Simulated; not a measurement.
## Magnetic starts on NiTe2 monolayer

Aim: find out whether NiTe2 monolayer keeps magnetic moments.

Program: an electronic-structure code. Level of theory: PBE with U = 4.8 eV on Ni d, ortho-atomic projectors; plane waves, U on orthogonalised atomic orbitals unless named otherwise, collinear spin, no spin–orbit coupling. Results are calculated unless marked as measured.

Report form: the programs' logs are mostly left out.

**1. Set-up**

The cell holds 3 atoms: 1 Ni and 2 Te. Its edges and angles: a = 3.861 Å, b = 3.861 Å, c = 17.648 Å, α = 90.0°, β = 90.0°, γ = 120.0°. It derives from NiTe2. one layer cut from the bulk crystal, unrelaxed, 15 A of vacuum. Vacuum lies along c.

Coordinates:

```cif
data_structure
_symmetry_space_group_name_H-M 'P 1'
_symmetry_Int_Tables_number 1
_cell_length_a 3.8610
_cell_length_b 3.8610
_cell_length_c 17.6485
_cell_angle_alpha 90.000
_cell_angle_beta 90.000
_cell_angle_gamma 120.000
_cell_volume 227.84
loop_
_atom_site_label
_atom_site_type_symbol
_atom_site_fract_x
_atom_site_fract_y
_atom_site_fract_z
_atom_site_occupancy
Ni1 Ni 0.00000 0.00000 0.50000 1
Te2 Te 0.66667 0.33333 0.57503 1
Te3 Te 0.33333 0.66667 0.42496 1
```

**2. A first run with parallel moments**

One run in the crystal's own cell, under PBE with U = 4.8 eV on Ni d, ortho-atomic projectors, shows which elements keep a moment. Transition or f elements with 0.3 μB or more enter the spin model; moments induced on other atoms do not.

input.yaml

```yaml
crystal:
  lattice:
    - [3.860999951, 0.0, 0.0]
    - [-1.930499976, 3.343724042, 0.0]
    - [0.0, 0.0, 17.6485]
  atoms:
    - { symbol: Ni, position: [0.0, 0.0, 0.5], spin: 2.0 }
    - { symbol: Te, position: [0.666666667, 0.333333333, 0.575035] }
    - { symbol: Te, position: [0.333333333, 0.666666667, 0.424965] }
magnetization:
  spin_polarized: true
kpoints:
  mp_grid: { grid: [8, 8, 1] }
hamiltonian:
  xc: pbe
  hubbard:
    sites: [{ species: Ni, l: d, u_eff: 4.8 }]
    projectors: ortho-atomic
scf:
  occupations: { method: fermi_dirac, width: 0.05 }
output:
  eigenvalues: true
```

Run with:

```
> dft run input.yaml --threads 4 --pin off --max-ram 8192MiB --backend cpu --events-out ev --progress --plain --runs-dir out
```

Elapsed: 34 s, on 4 threads of AMD EPYC 7R32 (Zen 2), shared host; peak memory 0.83 GiB; 1.9 min of CPU time.

No atom keeps a moment above 0.05 μB.

The run ends non-magnetic; no element reaches 0.3 μB.

**3. Parallel start**

The parallel start is run again with a narrower occupation width, which is kinder to small moments.

Edit input.yaml of step 2 so:

```diff
@@ -19,3 +19,3 @@
 scf:
-  occupations: { method: fermi_dirac, width: 0.05 }
+  occupations: { method: fermi_dirac, width: 0.04 }
 output:
```

Run time: 64 s. Hardware: 4 threads; peak memory 0.85 GiB; 3.8 min of CPU time.

No atom keeps a moment above 0.05 μB.

The run ends non-magnetic.

**4. Compensated q=(0,1/2,0) +− start**

Some crystals lose a parallel moment but keep an opposed one, so this pattern is tried.

input.yaml, the sections that differ from step 3:

```yaml
crystal:
  lattice:
    - [3.860999951, 0.0, 0.0]
    - [-3.860999952, 6.687448084, 0.0]
    - [0.0, 0.0, 17.6485]
  atoms:
    - { symbol: Ni, position: [0.0, 0.0, 0.5], spin: 2.0 }
    - { symbol: Ni, position: [0.0, 0.5, 0.5], spin: -2.0 }
    - { symbol: Te, position: [0.666666667, 0.1666666665, 0.575035] }
    - { symbol: Te, position: [0.666666667, 0.6666666665, 0.575035] }
    - { symbol: Te, position: [0.333333333, 0.3333333335, 0.424965] }
    - { symbol: Te, position: [0.333333333, 0.8333333335, 0.424965] }
kpoints:
  mp_grid: { grid: [8, 4, 1] }
output:
  eigenvalues: true
  write_density: true
  write_potential: true
  elf: true
  volumetric_format: npy
# magnetization, hamiltonian, scf: as in step 3
```

Run time: 3.2 min. Hardware: 4 threads; peak memory 2.2 GiB.

No atom keeps a moment above 0.05 μB.

The run ends non-magnetic.

**5. Summary of results**

```yaml
start_parallel: non-magnetic
start_compensated_q_0_1_over_2_0: non-magnetic
```

**Reading.** NiTe2 monolayer keeps no moment at this level from any start that finished.

[Logs and program files are shortened in this print: banners, set-up blocks, solver, clock and traceback lines can be left out without a mark of their own.]

[Logs are printed without paths, hosts, clocks, repeated set-up lines and the standing remarks that a program may print on its own settings, such as how far it seeks lower states.]

[Hosts, paths, dates, database ids (printed as entryN), source tags and the programs' standing remarks are cut or masked in the printed files.]

[Where a cell is said to come from a database of computed structures, the database is the Materials Project.]
